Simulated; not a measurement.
# W(110) / 1 layer Mo(110) / W(110): resistance against film thickness

Wanted: interface resistance and thickness dependence for W(110) / 1 layer Mo(110) / W(110).

Method: plane-wave DFT, PBE, PAW files; ballistic transport by layer matching (Landauer), zero bias; PAW set soft_1.

## Step 1: The structure

The cell holds 10 atoms: 9 W and 1 Mo. Its edges and angles: a = 2.741 Å, b = 2.741 Å, c = 22.341 Å, α = 90.0°, β = 90.0°, γ = 109.5°. It derives from W and Mo. Regions: lead, 9 atoms (9 W); films, 1 atom (1 Mo). The structure is stacked along c, and the current runs across the ab planes.

## Step 2: With 1 layer

The film is laid into the lead at the lead's in-plane lattice, and the cell closes on the lead's own image. The mesh across the current, 28×28, is finer than the density's, because channels open and close sharply across the zone. Energies from -1 to 1 eV in steps of 0.036 eV cover the slope of the Fermi function at 300 K, so the program can form a conductance.

input.yaml

```yaml
crystal:
  lattice:
    - [1.5824, -2.2378515411, 0.0]
    - [1.5824, 2.2378515411, 0.0]
    - [0.0, 0.0, 22.3409678841]
  atoms:
    - { symbol: W, position: [0.0, 0.0, 0.0500840329] }
    - { symbol: W, position: [0.5, 0.5, 0.1502520987] }
    - { symbol: W, position: [0.0, 0.0, 0.2504201645] }
    - { symbol: W, position: [0.5, 0.5, 0.3505882303] }
    - { symbol: Mo, position: [0.0, 0.0, 0.4499159671] }
    - { symbol: W, position: [0.5, 0.5, 0.5492437039] }
    - { symbol: W, position: [0.0, 0.0, 0.6494117697] }
    - { symbol: W, position: [0.5, 0.5, 0.7495798355] }
    - { symbol: W, position: [0.0, 0.0, 0.8497479013] }
    - { symbol: W, position: [0.5, 0.5, 0.9499159671] }
kpoints:
  mp_grid: { grid: [14, 14, 2] }
hamiltonian:
  xc: pbe
  pseudopotentials: { kind: paw, paw: { folder: soft_1 } }
scf:
  occupations: { method: fermi_dirac, width: 0.1 }
output:
  transmission: { leads: [[0, 1]], kmesh: [28, 28], e_range: [-1.0, 1.0], de: 0.036 }
  write_potential: true
  write_density: true
  volumetric_format: npy
  elf: true
```

Run with:

```sh
> dft run input.yaml --threads 4 --pin off --max-ram 15360MiB --backend cpu --events-out ev --progress --plain --runs-dir out
```

Numbers of over 12 decimals in the logs are rounded to 6 here.

The program printed:

```text
Engine: dft, x86_64-unknown-linux-gnu
Pseudopotentials: kind: paw
Pseudopotential: W, paw, valence charge 14, recommended cutoff 420 eV (normal), soft_1/W.paw
Pseudopotential: Mo, paw, valence charge 14, recommended cutoff 420 eV (normal), soft_1/Mo.paw
Functional definition: PBE
  parameter kappa = 0.804
  parameter beta = 0.066725
  exchange = pbe_x(kappa = kappa, mu = beta*pi^2/3)
  correlation = pbe_c(beta = beta)
Crystal: 10 atoms, lattice volume = 158.227 Å³
Basis set: ecut = 420 eV, 3153 PW (Γ)
Bands: 84, of which v1, the nominal top of the filled ones, is band 70 counted from 1 (69 counted from 0)
Symmetry: 8 space group operations
Space group: Cmmm (ITA 65), of the structure as read, at distance tolerance 5.4e-5 Å
k-points: 114 of 392
Non-local potential: W, projectors of the file, l = 0: 3, l = 1: 2, l = 2: 2, l = 3: 1
Non-local potential: Mo, projectors of the file, l = 0: 3, l = 1: 2, l = 2: 2, l = 3: 1
PAW form: soft (Blöchl's): semilocal exchange-correlation on the pseudo side does not see the compensation charge
PAW one-centre angular grid: W, 590 points (default); XC on 64 Gauss nodes
PAW one-centre angular grid: Mo, 590 points (default); XC on 64 Gauss nodes
Initial density: superposition of atomic densities (chi_scale 0.1, normalization cell, long waves of neutral atoms (reshape's long-wave potential 2.51 eV rms, cloud 3.16 Å wide))
Initial wavefunctions: pseudopotential atomic-orbital guess
Functional: x = pbe(κ = 0.804, μ = 0.219515), c = pbe(β = 0.066725)
SCF iter   1: F=—  HF=-98431.772405 eV  |F-HF|=—  |Δ(HF+E_count)|=         —  Δρ=6.77e-2  dr2=9.18e0  ethr=3.10e-3  ⟨swp⟩=4.3  Hψ=34110  notcnv=0
preconditioner: auto → Kerker (q_TF=auto, 2.673 Å⁻¹)  [metal: Δε(μ)=0.001 eV  Ē_g=5.401 eV  σ=0.100 eV  W_gap=0.00  n_scr=46 (ndim 8)  ℏωp=22.9 eV  f_vac=0.000  D(μ)=4.59/eV (n_scr^D=16)]
SCF iter   2: F=—  HF=-98430.172180 eV  |F-HF|=—  |Δ(HF+E_count)|=    1.60e0  Δρ=4.04e-2  dr2=3.88e0  ethr=3.10e-3  ⟨swp⟩=2.9  Hψ=15958  notcnv=0  defer=47
SCF iter   3: F=—  HF=-98429.361338 eV  |F-HF|=—  |Δ(HF+E_count)|=   8.11e-1  Δρ=3.52e-3  dr2=1.60e-1  ethr=2.77e-3  ⟨swp⟩=5.0  Hψ=51592  notcnv=0  defer=51
automatic band count: the SCF goes on with 98 bands, as 84 were too few: the levels above may hold too much charge
SCF iter   4: F=—  HF=-98429.359474 eV  |F-HF|=—  |Δ(HF+E_count)|=   1.86e-3  Δρ=5.98e-4  dr2=7.71e-3  ethr=1.14e-4  ⟨swp⟩=1.0  Hψ=12885  notcnv=0  defer=195
SCF iter   5: F=—  HF=-98429.359168 eV  |F-HF|=—  |Δ(HF+E_count)|=   3.05e-4  Δρ=2.41e-4  dr2=3.14e-4  ethr=5.51e-6  ⟨swp⟩=1.6  Hψ=10778  notcnv=0  defer=195
SCF iter   6: F=—  HF=-98429.359159 eV  |F-HF|=—  |Δ(HF+E_count)|=   9.40e-6  Δρ=4.03e-5  dr2=6.95e-6  ethr=2.24e-7  ⟨swp⟩=1.4  Hψ=10551  notcnv=0  defer=195
SCF iter   7: F=—  HF=-98429.359141 eV  |F-HF|=—  |Δ(HF+E_count)|=   1.86e-5  Δρ=7.37e-6  dr2=3.52e-7  ethr=4.96e-9  ⟨swp⟩=2.0  Hψ=12466  notcnv=0  defer=195
SCF iter   8: F=-98429.359140 eV  HF=-98429.359140 eV  |F-HF|=3.19e-8  |Δ(HF+E_count)|=   3.11e-8  Δρ=1.97e-6  dr2=3.43e-8  ethr=7.14e-11  ⟨swp⟩=6.3  Hψ=25924  notcnv=0
SCF 1 converged in 8 iterations: F = -98429.359140 eV  dr2 = 3.43e-8
  greatest PAW one-centre occupation: 0.999 electrons in one spin orbital (limit 2), on the W atom at site 5 (counted from 0), in its partial waves of l = 0
transmission: 741 of 7385 steps passed
transmission: 1479 of 7385 steps passed
[...]
transmission: 7385 of 7385 steps passed
SCF converged after 8 iterations
Free energy (F): -98429.359140 eV
Harris-Foulkes:  -98429.359140 eV  (|F-HF|=3.19e-8)
Internal energy: -98429.187770 eV  (E = F + TS)
E sigma→0 (E₀):  -98429.273455 eV
Entropy (-TS):   -0.171370 eV (-17.137 meV/atom)
Fermi energy:    22.340700 eV
--- Per-component energies (eV) ---
  E_band       = -811.129681
  E_kinetic    = 4218.999207
  E_local      = -5641.642028  (includes V_loc(G=0)·N_el)
  E_nonlocal   = -81.284634
  E_hartree    = 2309.176628
  E_xc         = -2586.581984
  E_vxc        = -2303.163679  (∫ρ·V_xc dr)
  E_paw        = -80412.579160  (= ΣΔE_a)
  E_vpaw       = -1622.396601  (= ΣTr[D̂ρ^β])
  E_aug_tail   = 0.001377  (compensation charges beyond the density's cutoff)
  E_ewald      = -16235.277177
  E_smearing   = -0.171370  (= −TS)
  E_closure    = 0.000000  (closes the sum)
  Σ components = -98429.359140   (vs F -98429.359140, Δ=0.00e0)
--- Band table (eV; the first three rows and the last of 114) ---
  k-point 0: bands = [... 66 lower, 21.0554, 21.0556, 21.4563, 21.5369, 21.8740, 21.9739, 22.7749, 22.8957, ... 24 higher]
  k-point 1: bands = [... 66 lower, 21.1023, 21.1040, 21.1566, 21.1861, 22.0154, 22.1130, 22.6357, 22.8253, ... 24 higher]
  k-point 2: bands = [... 66 lower, 20.9808, 21.2397, 21.5499, 21.6173, 21.6987, 21.7345, 22.6295, 23.0364, ... 24 higher]
  k-point 113: bands = [... 66 lower, 22.4662, 22.6103, 22.8208, 22.8529, 24.0007, 24.1014, 24.1295, 24.1908, ... 24 higher]
--- Transmission ---
  basis      : 63 plane waves across, 35 finite elements along
  points     : 211, standing for a mesh of 28 x 28
  filling    : by the input's occupations and mesh, since the crystals that have channels conduct as metals do. If one of these is a semiconductor, that mesh has misplaced its level
  energies   : 56 from -1.000000 to 0.980000 eV about the Fermi level, 0.036000 eV apart; the leads are filled to 0.000000 eV, and channels, transmission and decay are at 0.008000 eV
  crystal 0  : W1, at the sites [0, 1], period 2.2379 Å, over 20.14 Å; its Hamiltonian steps by up to 1.1 meV
    offset         : up to 0.0000 Å between an atom of the period and one for which it stands
    filled         : 0.9 meV under the level at which it is neutral
    channels       : 8.367347e-1 a spin
    conductance    : 9.1680e14 S/m² at 300 K; may be off by some 0.0 % by where its bands' edges are placed, 8.4 % from the k-mesh, 0.1 % from the distance to neutral
    slowest decay  : 0.0156 /Å at (-0.4643, 0.2143)
  junction   : crystal 0 to crystal 0, -0.70 to 19.41 Å
    transmission   : 7.779488e-1 a spin
    conductance    : 8.4798e14 S/m² at 300 K (8.5088e14 on every other point, 8.4712e14 on every other energy)
    error estimate : 0.1 % from the energy spacing and 0.0 % from band edges of the leads and from resonances (wavevectors taken as independent; lower de), 7.4 % from the k-mesh, 0.3 % from the steps of its leads' Hamiltonians or their offsets (lay more layers), 0.1 % from the distance to neutral
    resistance     : 8.8510e-5 Ω µm² beyond half of each lead's own
```

Run time: 2.9 min. Hardware: 4 threads of Intel Xeon Platinum 8488C (Sapphire Rapids), shared host; peak memory 1.5 GiB.

Numbers from this step:

| Property | Result |
| --- | --- |
| free energy | -98429.3591 eV |
| energy at zero smearing | -98429.2735 eV |
| Fermi energy | 22.34 eV |
| cell area | 7.082 Å² |
| step of the lead's potential | 1.1 meV |
| ballistic conductance of the lead | 9.17e14 S/m² |
| estimated errors of the lead's conductance | 0, 8.4, 0.1 % (band edges, k-mesh, distance from neutral) |
| lead conductance per cell | 0.8380 G₀ |
| conductance of the junction | 8.48e14 S/m² |
| junction conductance per cell | 0.7751 G₀ |
| estimated errors of the junction's conductance | 0.1, 0, 7.4, 0.3, 0.1 % (energy step, band edges, k-mesh, leads' steps, distance from neutral) |
| area resistance that the stack adds (contact term taken off, spin by spin) | 0.08851 fΩ m² |

Per spin. Table of transmission, zone mean by energy, zero at the Fermi level:

energy (eV), transmission, zone mean and a bar from the least value:
```
   -1.000       0.80 ######
   -0.964       0.80 ######
   -0.892       0.80 ######
   -0.856       0.79 ######
   -0.784       0.76 ####
   -0.748       0.73 ###
   -0.676       0.72 ###
   -0.640       0.72 ###
   -0.568       0.71 ##
   -0.532       0.72 ###
   -0.460       0.74 ####
   -0.424       0.73 ###
   -0.352       0.70 ##
   -0.316       0.69 ##
   -0.244       0.64 
   -0.208       0.65 
   -0.136       0.71 ##
   -0.100       0.73 ###
   -0.028       0.75 ####
    0.008       0.78 #####
    0.080       0.83 #######
    0.116       0.85 ########
    0.188       0.93 ###########
    0.224       0.97 ############
    0.296       0.99 #############
    0.332       1.01 ##############
    0.404       1.08 #################
    0.440       1.08 #################
    0.512       1.20 #####################
    0.548       1.24 #######################
    0.620       1.26 ########################
    0.656       1.26 ########################
    0.728       1.27 ########################
    0.764       1.27 ########################
    0.836       1.33 ##########################
    0.872       1.33 ##########################
    0.944       1.40 #############################
    0.980       1.43 ##############################
```

Per spin. The open channels, zone mean, lead by energy, zero at the Fermi level:

energy (eV), open channels, zone mean, lead and a bar from the least value:
```
   -1.000       0.86 ######
   -0.964       0.86 ######
   -0.892       0.87 ######
   -0.856       0.87 ######
   -0.784       0.83 #####
   -0.748       0.81 ####
   -0.676       0.76 ##
   -0.640       0.76 ##
   -0.568       0.75 ##
   -0.532       0.79 ###
   -0.460       0.80 ####
   -0.424       0.79 ###
   -0.352       0.75 ##
   -0.316       0.75 ##
   -0.244       0.70 #
   -0.208       0.69 
   -0.136       0.76 ##
   -0.100       0.79 ###
   -0.028       0.81 ####
    0.008       0.84 #####
    0.080       0.90 #######
    0.116       0.94 #########
    0.188       1.04 ############
    0.224       1.05 ############
    0.296       1.07 #############
    0.332       1.08 #############
    0.404       1.17 ################
    0.440       1.19 #################
    0.512       1.30 #####################
    0.548       1.32 #####################
    0.620       1.35 ######################
    0.656       1.34 ######################
    0.728       1.36 #######################
    0.764       1.37 #######################
    0.836       1.44 #########################
    0.872       1.46 ##########################
    0.944       1.56 #############################
    0.980       1.58 ##############################
```

Transmission over k1 and k2. At 0.0080 eV from the Fermi level.

Values, 12 rows by 16 columns, each cell a mean:
```
1.77 1.30 1.00 1.48 0.00 0.00 0.00 0.39 1.39 0.97 0.00 0.00 0.43 1.00 1.05 1.59
1.00 1.00 1.06 1.51 0.55 0.08 0.00 0.00 0.00 0.00 0.20 0.28 0.59 1.00 1.00 1.00
0.72 0.93 0.83 2.34 1.95 1.48 0.24 0.00 0.00 0.23 0.94 1.00 0.98 0.87 0.57 0.57
0.35 0.00 0.12 1.32 2.02 2.52 2.10 0.56 0.56 0.75 1.39 1.06 1.00 0.71 0.00 0.00
0.18 0.00 0.00 0.00 0.85 2.16 1.64 1.05 1.21 1.03 1.23 1.05 0.69 0.26 0.06 0.45
1.59 0.53 0.00 0.00 0.00 0.84 1.06 1.68 1.86 1.49 0.99 0.41 0.00 0.00 0.21 1.64
1.34 0.96 0.00 0.08 0.14 0.91 1.04 1.52 1.64 1.17 1.17 0.67 0.00 0.00 0.00 0.39
0.00 0.00 0.10 0.86 0.98 1.52 1.29 0.99 0.99 1.35 2.70 2.33 1.03 0.08 0.00 0.00
0.35 0.00 0.14 0.99 1.00 1.04 0.94 0.14 0.14 0.42 1.80 2.13 1.95 1.23 0.00 0.00
0.99 1.00 1.00 0.98 0.85 0.85 0.47 0.00 0.00 0.00 0.12 1.32 1.96 1.94 1.20 1.36
1.25 1.03 1.00 1.00 0.00 0.00 0.06 0.44 0.22 0.00 0.00 0.00 0.63 1.07 0.99 1.13
2.38 1.56 1.00 0.99 0.26 0.09 0.20 1.60 1.61 0.47 0.00 0.35 0.63 1.07 1.10 1.84
```
Columns: k1 (b1) from -0.5 to 0.464; rows upwards: k2 (b2) from -0.5 to 0.464.

Open channels over k1 and k2. At 0.0080 eV from the Fermi level.

Ten even steps from '0' (0.00) to '9' (3.71), each cell a mean:
```
5542225000000455500000222245
4422225000000033300000222224
2222223000000000000000222222
2222277440000000002222222222
1333177555100000022222221111
2000055565520000022222220000
1000015569771111144222220000
0000000458872222224522220000
1000000036622333222411100011
5300000002224555422200000055
5540000002225555522200000055
5550000002224555422200000004
3330001113222444224420000000
0000012225422222268853000000
0000022223542222277955400000
3000022222220000035575550000
1111122222220000002555661222
2222222222200000000155882333
2222222000000000000000332222
3322222000001110000000522223
5542222000005553000000522245
9552222040005555400040322255
```
Columns: k1 (b1) from -0.5 to 0.464; rows upwards: k2 (b2) from -0.5 to 0.464.

Valence density in the ca plane at fractional y = 0.000, with atoms of W and Mo within 0.2 Å of it. It is the smooth field of the valence electrons, not physical close to the nuclei.

Values in e/Å³, 5 rows by 16 columns, each cell a mean:
```
4.6 0.7 0.3 0.4 3.5 2.7 0.3 0.3 1.4 4.9 0.6 0.3 0.4 3.8 2.4 0.3
1.1 0.4 0.4 0.3 0.9 0.7 0.3 0.3 0.4 1.1 0.3 0.4 0.3 0.9 0.6 0.3
0.5 0.3 0.4 0.3 0.4 0.4 0.3 0.4 0.3 0.4 0.3 0.4 0.3 0.4 0.4 0.3
2.1 0.4 0.3 0.3 1.6 1.2 0.3 0.3 0.6 2.1 0.4 0.3 0.3 1.8 1.1 0.3
5.3 0.9 0.3 0.4 4.1 3.2 0.3 0.3 1.8 6.0 0.8 0.3 0.4 4.4 2.9 0.3
```
Columns run along c (16.0 Å, from fractional 0.04 to 0.76 of the cell), rows up along a (2.7 Å). Atoms in or near the plane, at fractional coordinates: W at (0.05, 0.00), W at (0.25, 0.00), Mo at (0.45, 0.00), W at (0.65, 0.00).

Electrostatic potential energy in the ca plane at fractional y = 0.000, with atoms of W and Mo within 0.2 Å of it. With pseudopotentials it is smooth inside the atoms' cores, unlike the true potential.

Ten even steps from '0' (-28 eV) to '9' (23 eV), each cell a mean:
```
00158999998300038999998400017999999610015999
21379999999521258999999720148999999742137999
66799999999866689999999976689999999976679999
88999999999998999999999999999999999998899999
77899999999987899999999988899999999987789999
33589999999743479999999852369999999863358999
00159999998410148999999500027999999620026999
01148999997201027999998300006999999511115899
```
Columns run along c (16.0 Å, from fractional 0.04 to 0.76 of the cell; values clipped at the 3rd and 97th percentile), rows up along a (2.7 Å). Atoms in or near the plane, at fractional coordinates: W at (0.05, 0.00), W at (0.25, 0.00), Mo at (0.45, 0.00), W at (0.65, 0.00).

ELF in the ca plane at fractional y = 0.000, with atoms of W and Mo within 0.2 Å of it. It is the smooth field of the valence electrons, not physical close to the nuclei.

Ten even steps from '0' (0.17) to '9' (0.69), each cell a mean:
```
65942543441684861443441498982343453286593254
89613532452279722542342169841443344148951353
34225533454124214533354124313543345313412543
33356533456433346543456422235543346543335643
22235533455222225543355312114543345422224543
67314532453157512532343147621443344127731443
88832533441598851443342389961343353278882353
31852544541860671454451595792354453392194254
```
Columns run along c (16.0 Å, from fractional 0.04 to 0.76 of the cell), rows up along a (2.7 Å). Atoms in or near the plane, at fractional coordinates: W at (0.05, 0.00), W at (0.25, 0.00), Mo at (0.45, 0.00), W at (0.65, 0.00).

The lead's potential steps by 1.1 meV from period to period, small in itself. The program estimates the junction's conductance to 7.4 % from the k-mesh, 0.1 % from the leads' distance from neutral and 0.3 % from their steps.

By hand: 1/G − 1/G_lead = 1/0.8480 − 1/0.9168 = 0.0885 fΩ m² with G in 10¹⁵ S/m².

## Step 3: With 3 layers, k-mesh 14×14×1, film layers 3

The stack now holds 3 film layers; the k-mesh follows the cell, and the energies span -0.27 to 0.27 eV.

System of this step: W(110) / 3 layers Mo(110) / W(110). The cell holds 12 atoms: 9 W and 3 Mo. Cell: a = 2.741 Å, b = 2.741 Å, c = 26.742 Å, α = 90.0°, β = 90.0°, γ = 109.5°. It derives from W and Mo. Regions: lead, 9 atoms (9 W); films, 3 atoms (3 Mo). The structure is stacked along c, and the current runs across the ab planes.

input.yaml

```yaml
crystal:
  lattice:
    - [1.5824, -2.2378515411, 0.0]
    - [1.5824, 2.2378515411, 0.0]
    - [0.0, 0.0, 26.7415759124]
  atoms:
    - { symbol: W, position: [0.0, 0.0, 0.0418421777] }
    - { symbol: W, position: [0.5, 0.5, 0.125526533] }
    - { symbol: W, position: [0.0, 0.0, 0.2092108884] }
    - { symbol: W, position: [0.5, 0.5, 0.2928952437] }
    - { symbol: Mo, position: [0.0, 0.0, 0.375877555] }
    - { symbol: Mo, position: [0.5, 0.5, 0.4581578223] }
    - { symbol: Mo, position: [0.0, 0.0, 0.5404380896] }
    - { symbol: W, position: [0.5, 0.5, 0.623420401] }
    - { symbol: W, position: [0.0, 0.0, 0.7071047563] }
    - { symbol: W, position: [0.5, 0.5, 0.7907891116] }
    - { symbol: W, position: [0.0, 0.0, 0.874473467] }
    - { symbol: W, position: [0.5, 0.5, 0.9581578223] }
kpoints:
  mp_grid: { grid: [14, 14, 1] }
hamiltonian:
  xc: pbe
  pseudopotentials: { kind: paw, paw: { folder: soft_1 } }
scf:
  occupations: { method: fermi_dirac, width: 0.1 }
output:
  transmission:
    leads: [[0, 1]]
    kmesh: [28, 28]
    e_range: [-0.27, 0.27]
    de: 0.036
  write_potential: true
  write_density: true
  volumetric_format: npy
```

The program printed:

```text
[...]
Crystal: 12 atoms, lattice volume = 189.393 Å³
Basis set: ecut = 420 eV, 3767 PW (Γ)
Bands: 101, of which v1, the nominal top of the filled ones, is band 84 counted from 1 (83 counted from 0)
Symmetry: 8 space group operations
[...]
k-points: 57 of 196
[...]
--- Transmission ---
  basis      : 63 plane waves across, 37 finite elements along
  points     : 211, standing for a mesh of 28 x 28
[...]
filled         : 1.1 meV under the level at which it is neutral
    channels       : 8.520408e-1 a spin
[...]
slowest decay  : 0.0105 /Å at (0.4643, 0.2143)
  junction   : crystal 0 to crystal 0, -0.70 to 23.81 Å
    transmission   : 7.274687e-1 a spin
[...]
resistance     : 1.7314e-4 Ω µm² beyond half of each lead's own
[key lines of the parts left out:]
SCF converged after 9 iterations
Free energy (F): -108341.482228 eV
Fermi energy:    22.150468 eV
```

It took 74 s on 4 threads; peak memory 1.2 GiB.

This step gave:

```yaml
free_energy: -108341.4822 eV
energy_at_zero_smearing: -108341.3768 eV
fermi_energy: 22.15 eV
step_of_the_lead_s_potential: 0.4 meV
estimated_errors_of_the_lead_s_conductance: 0, 8.5, 0.1 % (band edges, k-mesh, distance from neutral)
conductance_of_the_junction: 7.91e14 S/m²
junction_conductance_per_cell: 0.7232 G₀
estimated_errors_of_the_junction_s_conductance: 0, 0, 6.7, 0.1, 0.1 % (energy step, band edges, k-mesh, leads' steps, distance from neutral)
area_resistance_that_the_stack_adds_contact_term_taken_off_spin_by_spin: 0.1731 fΩ m²
```

Per spin. Transmission, zone mean against energy, zero at the Fermi level:

```csv
energy (eV),"transmission, zone mean"
-0.270,0.608
-0.234,0.610
-0.198,0.621
-0.162,0.641
-0.126,0.666
-0.090,0.691
-0.054,0.702
-0.018,0.713
0.018,0.727
0.054,0.747
0.090,0.764
0.126,0.812
0.162,0.859
0.198,0.877
0.234,0.916
0.270,0.931
```

The conductance of the junction is 7.9e14 S/m², 6.7 % under the 8.5e14 S/m² of the last finished run, within the error estimates, leads' steps apart, of 7.4 and 6.7 %.

(Continued in part 2 of 2.)

[Logs are printed without paths, hosts, clocks, repeated set-up lines and the standing remarks that a program may print on its own settings, such as how far it seeks lower states.]

[Hosts, paths, dates, database ids (printed as entryN), source tags and the programs' standing remarks are cut or masked in the printed files.]
